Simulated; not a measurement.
## Work function of V(111): what the settings cost and change

The cell holds 11 atoms: 11 V. Cell: a = 4.271 Å, b = 4.271 Å, c = 26.718 Å, α = 90.0°, β = 90.0°, γ = 60.0°. Vacuum lies along c.

* method: plane-wave DFT, PBE, built-in PAW (and 7 further levels or steps)
* program: unnamed code
* settings of one run: metal V, face 111, setting PBE, built-in PAW (420 eV)
* cost: 10 runs, 41 min in all on 4 threads of Arm Neoverse N1, shared host (the runs of this entry)
* notes: The program’s warnings: xc potential rough in thin density. The ladder’s slabs use the tabulated experimental lattice constant (two decimals; a low-temperature value for the alkali metals). The main runs have no spin polarisation; a magnetic state could lie lower and would change these results.
* work function, PBE, built-in PAW (420 eV): 3.483 eV
* work function, LDA, built-in PAW (420 eV): 3.736 eV
* work function, RPBE, built-in PAW (420 eV): 3.342 eV
* work function, r2SCAN, built-in PAW (500 eV): 3.480 eV
* work function, PBE, all layers relaxed: 3.804 eV

PBE on the default files gives 3.48 eV, and the settings tried spread the value from 3.34 to 3.80 eV. At one geometry LDA lies 0.25 eV above PBE.

[Hosts, paths, dates, database ids (printed as entryN), source tags and the programs' standing remarks are cut or masked in the printed files.]

[Maps of the electrostatic potential energy from the program leave out the sawtooth potential of an applied field or a dipole correction, so their vacuum need not be flat; planar profiles and work functions include it.]
